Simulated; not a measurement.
# Nb2CCl2 MXene monolayer in a perpendicular field

Aim: how the Nb2CCl2 MXene monolayer screens a field along its normal, and what the field does to its bands. A positive field points along +c.

Program: an electronic-structure code. Level of theory: plane-wave DFT, PBE-D3(BJ), built-in PAW. Results are calculated unless marked as measured.

## (1) The starting structure

The cell holds 5 atoms: 2 Cl, 2 Nb and 1 C. Cell: a = 3.151 Å, b = 3.151 Å, c = 42.805 Å, α = 90.0°, β = 90.0°, γ = 120.0°. Vacuum lies along c.

## (2) Relaxation

The starting cell is a guess, so the in-plane lattice and the atoms are relaxed first, with the slab cut off from its images along the normal.

input.yaml

```yaml
crystal:
  lattice:
    - [3.150576, 0.0, 0.0]
    - [-1.575288, 2.7284788526, 0.0]
    - [0.0, 0.0, 42.8046325639]
  atoms:
    - { symbol: Cl, position: [0.3333333333, 0.6666666667, 0.431028113] }
    - { symbol: Nb, position: [0.6666666667, 0.3333333333, 0.4709579717] }
    - { symbol: C, position: [0.0, 0.0, 0.5] }
    - { symbol: Nb, position: [0.3333333333, 0.6666666667, 0.5290420283] }
    - { symbol: Cl, position: [0.6666666667, 0.3333333333, 0.568971887] }
  periodic: [true, true, false]
kpoints:
  mp_grid: { grid: [12, 12, 1] }
hamiltonian:
  xc: pbe
  dispersion: d3bj
scf:
  occupations: { method: fermi_dirac, width: 0.05 }
  convergence: { dr2_threshold: 1.0e-09 }
relax:
  f_tol: 0.004
  max_steps: 90
  cell: {}
output:
  write_potential: true
  write_density: true
  volumetric_format: npy
```

Command:

```sh
$ dft run input.yaml --threads 2 --pin off --max-ram 3072MiB --backend cpu --events-out ev --progress --plain --runs-dir out
```

Numbers of over 12 decimals in the logs are rounded to 6 here.

What it wrote:

```text
Warning: relax.cell: scf.convergence.dr2_threshold = 1e-9 eV is looser than the 1.97661789991e-10 eV advised for a relaxation that steers and ends on the stress (1e-10 eV for each atom of the cell: 5, times the square of relax.cell.stress_2d_tol = 0.05 N/m over 15.9 Å (the atoms' height at the walk's start and 5 Å past either face), 3.144e-2 GPa, over a crystal's default 0.05). What an SCF threshold leaves in a stress goes as its square root, and in the free energy as the threshold itself, and one threshold admits the most on a small cell: [figures from the program's tests cut] Set scf.convergence.dr2_threshold to 1.97661789991e-10 eV or tighter. [rest of the remark cut]
Engine: dft, aarch64-unknown-linux-gnu
Pseudopotentials: kind: paw
Pseudopotential: Cl, paw, valence charge 7, recommended cutoff 420 eV (normal), Cl.paw
Pseudopotential: Nb, paw, valence charge 13, recommended cutoff 420 eV (normal), Nb.paw
Pseudopotential: C, paw, valence charge 4, recommended cutoff 420 eV (normal), C.paw
Functional definition: PBE
  parameter kappa = 0.804
  parameter beta = 0.066725
  exchange = pbe_x(kappa = kappa, mu = beta*pi^2/3)
  correlation = pbe_c(beta = beta)
Crystal: 5 atoms, lattice volume = 367.961 Å³
Basis set: ecut = 420 eV, 7103 PW (Γ), exchange–correlation on 48×48×576 points (8 copies of the dense FFT grid, shifted against one another)
Bands: 27, of which v1, the nominal top of the filled ones, is band 22 counted from 1 (21 counted from 0)
Symmetry: 12 space group operations
Space group: P-3m1 (ITA 164), of the structure as read, at distance tolerance 7.2e-5 Å
k-points: 19 of 144
Non-local potential: Cl, projectors of the file, l = 0: 2, l = 1: 2, l = 2: 2
Non-local potential: Nb, projectors of the file, l = 0: 3, l = 1: 2, l = 2: 2, l = 3: 1
Non-local potential: C, projectors of the file, l = 0: 2, l = 1: 2, l = 2: 1
PAW form: soft (Blöchl's): semilocal exchange-correlation on the pseudo side does not see the compensation charge
PAW one-centre angular grid: Cl, 110 points (default); XC on 64 Gauss nodes
PAW one-centre angular grid: Nb, 590 points (default); XC on 64 Gauss nodes
PAW one-centre angular grid: C, 110 points (default); XC on 64 Gauss nodes
Initial density: superposition of atomic densities (neutral atoms: chi_scale 0, normalization atom), corrected by the library's trained network
Initial wavefunctions: pseudopotential atomic-orbital guess
Functional: x = pbe(κ = 0.804, μ = 0.219515), c = pbe(β = 0.066725)
SCF iter   1: F=—  HF=-11520.517766 eV  |F-HF|=—  |Δ(HF+E_count)|=         —  Δρ=3.98e-3  dr2=4.53e-1  ethr=1.77e-3  ⟨swp⟩=15.6  Hψ=4173  notcnv=0
preconditioner: auto → LDOS  [metal: Δε(μ)=0.116 eV  Ē_g=8.738 eV  σ=0.050 eV  W_gap=0.46  n_scr=26 (ndim 8)  ℏωp=10.2 eV  f_vac=0.776  D(μ)=2.96/eV (n_scr^D=16)  β→1.0]
SCF iter   2: F=—  HF=-11520.457292 eV  |F-HF|=—  |Δ(HF+E_count)|=   6.05e-2  Δρ=2.37e-3  dr2=2.16e-2  ethr=1.03e-3  ⟨swp⟩=3.3  Hψ=1044  notcnv=0  defer=1
SCF iter   3: F=—  HF=-11520.454114 eV  |F-HF|=—  |Δ(HF+E_count)|=   3.18e-3  Δρ=1.01e-3  dr2=1.00e-2  ethr=4.91e-5  ⟨swp⟩=3.9  Hψ=1451  notcnv=0  defer=1
SCF iter   4: F=—  HF=-11520.452704 eV  |F-HF|=—  |Δ(HF+E_count)|=   1.41e-3  Δρ=3.49e-4  dr2=1.65e-3  ethr=2.28e-5  ⟨swp⟩=2.6  Hψ=824  notcnv=0  defer=1
SCF iter   5: F=—  HF=-11520.452523 eV  |F-HF|=—  |Δ(HF+E_count)|=   1.81e-4  Δρ=8.54e-5  dr2=9.76e-5  ethr=3.76e-6  ⟨swp⟩=3.5  Hψ=1060  notcnv=0  defer=1
SCF iter   6: F=—  HF=-11520.452531 eV  |F-HF|=—  |Δ(HF+E_count)|=   7.59e-6  Δρ=2.22e-5  dr2=2.26e-6  ethr=2.22e-7  ⟨swp⟩=3.2  Hψ=1027  notcnv=0  defer=1
SCF iter   7: F=—  HF=-11520.452523 eV  |F-HF|=—  |Δ(HF+E_count)|=   8.15e-6  Δρ=6.63e-6  dr2=9.81e-8  ethr=5.14e-9  ⟨swp⟩=3.6  Hψ=1319  notcnv=0  defer=1
SCF iter   8: F=—  HF=-11520.452523 eV  |F-HF|=—  |Δ(HF+E_count)|=   3.63e-7  Δρ=8.37e-7  dr2=1.82e-9  ethr=2.23e-10  ⟨swp⟩=3.6  Hψ=1336  notcnv=0  defer=1
SCF iter   9: F=-11520.452523 eV  HF=-11520.452523 eV  |F-HF|=4.41e-9  |Δ(HF+E_count)|=   1.85e-8  Δρ=2.28e-7  dr2=1.17e-10  ethr=2.27e-12  ⟨swp⟩=12.7  Hψ=4714  notcnv=0
SCF 1 converged in 9 iterations: F = -11520.452523 eV  dr2 = 1.17e-10
  greatest PAW one-centre occupation: 0.998 electrons in one spin orbital (limit 2), on the Nb atom at site 3 (counted from 0), in its partial waves of l = 0
relax step   1: F+E_penalty+E_count = -11520.45252323 eV  Δ(F+E_penalty+E_count) = +0.000e0 eV  max|allowed force component| = 3.553e0 eV/Å  Δτ_max = 0.0000 Å  P = +9.027 N/m  Ω = 367.961 Å³  fix = [c, alpha, beta]  reactions: c +0.000 N/m  (9 SCF iters, accepted)
Crystal: 5 atoms, lattice volume = 389.887 Å³
Basis set: ecut = 420 eV, 7775 PW (Γ), exchange–correlation on 48×48×576 points (8 copies of the dense FFT grid, shifted against one another)
Initial density: handed on by an earlier stage of this run
Initial wavefunctions: those handed on with the density
iter 1 solved again at ethr=5.76e-4 eV; its pass at ethr=3.10e-3 eV (dr2=2.54e-1 eV) is discarded
SCF iter   1: F=—  HF=-11521.146226 eV  |F-HF|=—  |Δ(HF+E_count)|=         —  Δρ=8.93e-3  dr2=2.57e-1  ethr=5.76e-4  ⟨swp⟩=2.0  Hψ=4746  notcnv=0
preconditioner: auto → LDOS  [insulator: Δε(μ)=0.263 eV  Ē_g=8.794 eV  σ=0.050 eV  W_gap=0.73  n_scr=24 (ndim 8)  ℏωp=10.0 eV  f_vac=0.783  D(μ)=1.41/eV (n_scr^D=10)  ε∞_Penn≈2.3  β→1.0]
SCF iter   2: F=—  HF=-11521.149872 eV  |F-HF|=—  |Δ(HF+E_count)|=   3.65e-3  Δρ=4.23e-3  dr2=1.30e-1  ethr=5.76e-4  ⟨swp⟩=3.9  Hψ=1156  notcnv=0
SCF iter   3: F=—  HF=-11521.122930 eV  |F-HF|=—  |Δ(HF+E_count)|=   2.69e-2  Δρ=1.61e-3  dr2=1.63e-2  ethr=2.95e-4  ⟨swp⟩=3.1  Hψ=1222  notcnv=0
SCF iter   4: F=—  HF=-11521.119575 eV  |F-HF|=—  |Δ(HF+E_count)|=   3.35e-3  Δρ=3.52e-4  dr2=6.54e-4  ethr=3.70e-5  ⟨swp⟩=3.1  Hψ=1093  notcnv=0  defer=1
SCF iter   5: F=—  HF=-11521.119611 eV  |F-HF|=—  |Δ(HF+E_count)|=   3.61e-5  Δρ=1.28e-4  dr2=5.34e-5  ethr=1.49e-6  ⟨swp⟩=3.9  Hψ=1245  notcnv=0  defer=1
SCF iter   6: F=—  HF=-11521.119662 eV  |F-HF|=—  |Δ(HF+E_count)|=   5.09e-5  Δρ=3.93e-5  dr2=4.07e-6  ethr=1.21e-7  ⟨swp⟩=3.4  Hψ=1058  notcnv=0  defer=1
SCF iter   7: F=—  HF=-11521.119650 eV  |F-HF|=—  |Δ(HF+E_count)|=   1.15e-5  Δρ=1.05e-5  dr2=2.85e-7  ethr=9.25e-9  ⟨swp⟩=3.1  Hψ=1096  notcnv=0  defer=1
SCF iter   8: F=—  HF=-11521.119651 eV  |F-HF|=—  |Δ(HF+E_count)|=   9.51e-7  Δρ=2.54e-6  dr2=1.68e-8  ethr=6.47e-10  ⟨swp⟩=3.5  Hψ=1211  notcnv=0  defer=1
SCF iter   9: F=-11521.119651 eV  HF=-11521.119651 eV  |F-HF|=1.68e-8  |Δ(HF+E_count)|=   4.36e-8  Δρ=6.63e-7  dr2=8.83e-10  ethr=2.27e-12  ⟨swp⟩=11.2  Hψ=5306  notcnv=0
[...]
SCF iter   4: F=—  HF=-11521.227062 eV  |F-HF|=—  |Δ(HF+E_count)|=   4.80e-4  Δρ=9.57e-5  dr2=3.66e-5  ethr=9.83e-6  ⟨swp⟩=3.2  Hψ=953  notcnv=0
SCF iter   5: F=—  HF=-11521.227060 eV  |F-HF|=—  |Δ(HF+E_count)|=   1.76e-6  Δρ=5.33e-5  dr2=9.70e-6  ethr=8.32e-8  ⟨swp⟩=3.7  Hψ=1324  notcnv=0
SCF iter   6: F=—  HF=-11521.227052 eV  |F-HF|=—  |Δ(HF+E_count)|=   8.28e-6  Δρ=1.42e-5  dr2=1.19e-6  ethr=2.21e-8  ⟨swp⟩=3.2  Hψ=1151  notcnv=0
SCF iter   7: F=—  HF=-11521.227040 eV  |F-HF|=—  |Δ(HF+E_count)|=   1.18e-5  Δρ=5.30e-6  dr2=7.14e-8  ethr=2.69e-9  ⟨swp⟩=3.5  Hψ=1109  notcnv=0
SCF iter   8: F=—  HF=-11521.227040 eV  |F-HF|=—  |Δ(HF+E_count)|=   1.08e-7  Δρ=1.43e-6  dr2=8.03e-9  ethr=1.62e-10  ⟨swp⟩=3.5  Hψ=1232  notcnv=0
SCF iter   9: F=-11521.227040 eV  HF=-11521.227040 eV  |F-HF|=6.11e-9  |Δ(HF+E_count)|=   2.25e-8  Δρ=3.09e-7  dr2=4.66e-10  ethr=2.27e-12  ⟨swp⟩=13.4  Hψ=4746  notcnv=0
SCF 3 converged in 9 iterations: F = -11521.227040 eV  dr2 = 4.66e-10
relax step   3: F+E_penalty+E_count = -11521.22704011 eV  Δ(F+E_penalty+E_count) = -1.074e-1 eV  max|allowed force component| = 2.495e-1 eV/Å  Δτ_max = 0.0480 Å  P = +0.881 N/m  Ω = 397.200 Å³  energy of the carried Pulay correction = -2.967e-3 eV  fix = [c, alpha, beta]  reactions: c +0.000 N/m  (9 SCF iters, accepted)
[...]
relax step   4: F+E_penalty+E_count = -11521.23205242 eV  Δ(F+E_penalty+E_count) = -5.012e-3 eV  max|allowed force component| = 4.199e-2 eV/Å  Δτ_max = 0.0245 Å  P = +0.100 N/m  Ω = 401.780 Å³  energy of the carried Pulay correction = -3.412e-3 eV  fix = [c, alpha, beta]  reactions: c +0.000 N/m  (8 SCF iters, accepted)
[...]
relax step   5: F+E_penalty+E_count = -11521.23230978 eV  Δ(F+E_penalty+E_count) = -2.574e-4 eV  max|allowed force component| = 5.764e-3 eV/Å  Δτ_max = 0.0057 Å  P = +0.031 N/m  Ω = 401.533 Å³  energy of the carried Pulay correction = -3.388e-3 eV  fix = [c, alpha, beta]  reactions: c +0.000 N/m  (7 SCF iters, accepted)
[...]
relax step   6: F+E_penalty+E_count = -11521.23231089 eV  Δ(F+E_penalty+E_count) = -1.108e-6 eV  max|allowed force component| = 5.857e-4 eV/Å  Δτ_max = 0.0007 Å  P = -0.004 N/m  Ω = 401.571 Å³  energy of the carried Pulay correction = -3.391e-3 eV  fix = [c, alpha, beta]  reactions: c -0.000 N/m  (5 SCF iters, accepted)
[...]
relax step   7: F+E_penalty+E_count = -11521.23754568 eV  Δ(F+E_penalty+E_count) = -5.235e-3 eV  max|allowed force component| = 1.487e-3 eV/Å  Δτ_max = 0.0000 Å  P = +0.072 N/m  Ω = 401.571 Å³  fix = [c, alpha, beta]  reactions: c +0.000 N/m  stress off target by 7.18e-2 N/m on what of the cell is left free  SCF on the basis re-selected at this cell (its energy is not comparable with the rows above)  (6 SCF iters)
[...]
relax step   8: F+E_penalty+E_count = -11521.23753631 eV  Δ(F+E_penalty+E_count) = +9.372e-6 eV  max|allowed force component| = 2.261e-3 eV/Å  Δτ_max = 0.0009 Å  P = -0.000 N/m  Ω = 401.844 Å³  energy of the carried Pulay correction = -2.505e-5 eV  fix = [c, alpha, beta]  reactions: c -0.000 N/m  (5 SCF iters, accepted)
iter 1 solved again at ethr=6.61e-8 eV; its pass at ethr=3.10e-3 eV (dr2=2.91e-5 eV) is discarded
SCF iter   1: F=—  HF=-11521.237583 eV  |F-HF|=—  |Δ(HF+E_count)|=         —  Δρ=9.58e-7  dr2=1.76e-9  ethr=6.61e-8  ⟨swp⟩=6.9  Hψ=6814  notcnv=0
eigensolver tolerance schedule: the retry pair's looser diagonalisation over-reported the residual by 16508.64 of it (diagonalisation noise at 0.54 of the residual, at the tolerance the schedule requests for it); recorded, not acted on — ethr = c·dr2/N_el stays at c = 1.0e-1
preconditioner: auto → LDOS  [insulator: Δε(μ)=0.228 eV  Ē_g=8.586 eV  σ=0.050 eV  W_gap=0.59  n_scr=24 (ndim 8)  ℏωp=9.8 eV  f_vac=0.783  D(μ)=1.23/eV (n_scr^D=10)  ε∞_Penn≈2.3  β→1.0]
SCF iter   2: F=—  HF=-11521.237557 eV  |F-HF|=—  |Δ(HF+E_count)|=   2.54e-5  Δρ=8.45e-7  dr2=3.02e-9  ethr=4.00e-12  ⟨swp⟩=7.1  Hψ=2429  notcnv=0
SCF iter   3: F=-11521.237557 eV  HF=-11521.237557 eV  |F-HF|=9.68e-10  |Δ(HF+E_count)|=   3.47e-9  Δρ=2.81e-7  dr2=1.56e-10  ethr=2.27e-12  ⟨swp⟩=16.1  Hψ=5515  notcnv=0
SCF 9 converged in 3 iterations: F = -11521.237557 eV  dr2 = 1.56e-10
relax step   9: F+E_penalty+E_count = -11521.23755724 eV  Δ(F+E_penalty+E_count) = -2.093e-5 eV  max|allowed force component| = 2.255e-3 eV/Å  Δτ_max = 0.0000 Å  P = +0.000 N/m  Ω = 401.844 Å³  fix = [c, alpha, beta]  reactions: c +0.000 N/m  stress off target by 5.36e-5 N/m on what of the cell is left free  SCF on the basis re-selected at this cell (its energy is not comparable with the rows above)  (3 SCF iters)
basis re-selected at this cell: Δ(F+E_penalty+E_count) = -2.093e-5 eV, ΔP = +0.000 N/m vs the last step (what re-selecting the basis moved, of the pressure what is left beyond the Pulay correction that the steps carried, after the strain that the cell walked since its last selection, with what the two solves' SCF thresholds leave and, on support functions, any second-order correction that the steps lacked; it is no m [...]
SCF converged after 3 iterations
Free energy (F): -11521.237557 eV
Harris-Foulkes:  -11521.237557 eV  (|F-HF|=9.68e-10)
Internal energy: -11521.227636 eV  (E = F + TS)
E sigma→0 (E₀):  -11521.232597 eV
Entropy (-TS):   -0.009921 eV (-1.984 meV/atom)
Fermi energy:    -4.099362 eV
--- Per-component energies (eV) ---
  E_band       = -984.027505
  E_kinetic    = 1204.054643
  E_local      = -161189.337400  (includes V_loc(G=0)·N_el)
  E_nonlocal   = 321.868074
  E_hartree    = 79812.984147
  E_xc         = -615.673955
  E_vxc        = -732.754872  (∫ρ·V_xc dr)
  E_paw        = -7563.556557  (= ΣΔE_a)
  E_vpaw       = -213.825937  (= ΣTr[D̂ρ^β])
  E_aug_tail   = 0.000197  (compensation charges beyond the density's cutoff)
  E_ewald      = 76510.110569
  E_disp       = -1.677355  (pairwise vdW)
  E_smearing   = -0.009921  (= −TS)
  E_closure    = 0.000000  (closes the sum)
  Σ components = -11521.237557   (vs F -11521.237557, Δ=0.00e0)
--- Forces (eV/Å), atoms counted from 1 ---
  atom   1  Cl     0.00000000     0.00000000    -0.00034897
  atom   2  Nb     0.00000000     0.00000000     0.00225496
  atom   3  C      0.00000000     0.00000000     0.00000000
  atom   4  Nb    -0.00000000    -0.00000000    -0.00225496
  atom   5  Cl     0.00000000     0.00000000     0.00034897
  max |Σ_I F_I| component: 9.25e-18 eV/Å
--- 2D stress c σ (N/m, compression-positive) ---
        0.000054       0.000000       0.000000
        0.000000       0.000054       0.000000
        0.000000       0.000000       0.000000
  P = ½ c Tr σ = 0.0001 N/m
--- Band table (eV; the first three rows and the last of 19) ---
  k-point 0: bands = [... 18 lower, -7.3126, -7.3126, -5.8025, -5.8025, -4.5716, -3.1674, -3.1674, -2.6356, ... 1 higher]
  k-point 1: bands = [... 18 lower, -7.7546, -7.4717, -5.8904, -5.6207, -4.5419, -3.3728, -3.1452, -2.6573, ... 1 higher]
  k-point 2: bands = [... 18 lower, -8.3482, -7.7520, -6.2720, -5.1957, -4.4566, -3.5447, -3.0655, -2.5827, ... 1 higher]
  k-point 18: bands = [... 18 lower, -8.9368, -8.2080, -4.9939, -4.6600, -4.6600, -2.4580, -2.2819, -2.2819, ... 1 higher]
  the weakly bound empty levels are not read free of the cell's end (no_gap_told)
--- Relaxed structure (7 steps of the walk, 7 accepted, 2 SCFs on fresh bases) ---
  F+E_penalty+E_count = -11521.23755724 eV   max|allowed force component| = 2.255e-3 eV/Å   (the final SCF, on the basis selected at the relaxed cell)
  cell:  # Å, volume = 401.8442 Å³
    - [3.292442, 0.0, 0]
    - [-1.646221, 2.851339, 0]
    - [0, 0, 42.8046325639]
  atoms:
    - { symbol: Cl, position: [0.333333, 0.666667, 0.432712] }
    - { symbol: Nb, position: [0.666667, 0.333333, 0.474719] }
    - { symbol: C, position: [0, 0, 0.500000] }
    - { symbol: Nb, position: [0.333333, 0.666667, 0.525281] }
    - { symbol: Cl, position: [0.666667, 0.333333, 0.567288] }
```

It took 56 s on 2 threads of Arm Neoverse V2, shared host; peak memory 0.68 GiB.

The steps of the relaxation:

| step | energy less that of the first step (eV) | largest force component (eV/Å) | volume (Å³) |
| --- | --- | --- | --- |
| 1 | 0.0000 | 3.5535 | 367.96 |
| 2 | -0.6671 | 1.7863 | 389.89 |
| 3 | -0.7745 | 0.2495 | 397.20 |
| 4 | -0.7795 | 0.0420 | 401.78 |
| 5 | -0.7798 | 0.0058 | 401.53 |
| 6 | -0.7798 | 0.0006 | 401.57 |
| 7* | -0.7850 | 0.0015 | 401.57 |
| 8 | -0.7850 | 0.0023 | 401.84 |
| 9* | -0.7850 | 0.0023 | 401.84 |

Relaxation steps marked * repeat the geometry before them on a plane-wave basis chosen anew for their cell, so energy and pressure can jump there.

The run keeps the 12 symmetry operations that it works with, so distortions that break them were not tested.

| cell as run | before | after | change |
| --- | --- | --- | --- |
| a (Å) | 3.151 | 3.292 | +4.5 % |
| b (Å) | 3.151 | 3.292 | +4.5 % |

The atoms that moved most (Å, along periodic axes as changes of fractional coordinates times the final cell, across vacuum about the mean position):

| atom | dx | dy | dz | length |
| --- | --- | --- | --- | --- |
| Nb4 | 0.000 | 0.000 | -0.161 | 0.161 |
| Nb2 | 0.000 | 0.000 | 0.161 | 0.161 |
| Cl1 | 0.000 | 0.000 | 0.072 | 0.072 |
| Cl5 | 0.000 | 0.000 | -0.072 | 0.072 |

The relaxed structure:

```cif
data_structure
_symmetry_space_group_name_H-M 'P 1'
_symmetry_Int_Tables_number 1
_cell_length_a 3.2924
_cell_length_b 3.2924
_cell_length_c 42.8046
_cell_angle_alpha 90.000
_cell_angle_beta 90.000
_cell_angle_gamma 120.000
_cell_volume 401.84
loop_
_atom_site_label
_atom_site_type_symbol
_atom_site_fract_x
_atom_site_fract_y
_atom_site_fract_z
_atom_site_occupancy
Cl1 Cl 0.33333 0.66667 0.43271 1
Nb2 Nb 0.66667 0.33333 0.47472 1
C3 C 0.00000 0.00000 0.50000 1
Nb4 Nb 0.33333 0.66667 0.52528 1
Cl5 Cl 0.66667 0.33333 0.56729 1
```

This step gave:

```yaml
energy_at_zero_smearing: -11521.2326 eV
```

The lattice constant a goes from 3.151 to 3.292 Å.

[end of part 1 of 2]

[Logs are printed without paths, hosts, clocks, repeated set-up lines and the standing remarks that a program may print on its own settings, such as how far it seeks lower states.]

[Hosts, paths, dates, database ids (printed as entryN), source tags and the programs' standing remarks are cut or masked in the printed files.]

[Maps of the electrostatic potential energy from the program leave out the sawtooth potential of an applied field or a dipole correction, so their vacuum need not be flat; planar profiles and work functions include it.]
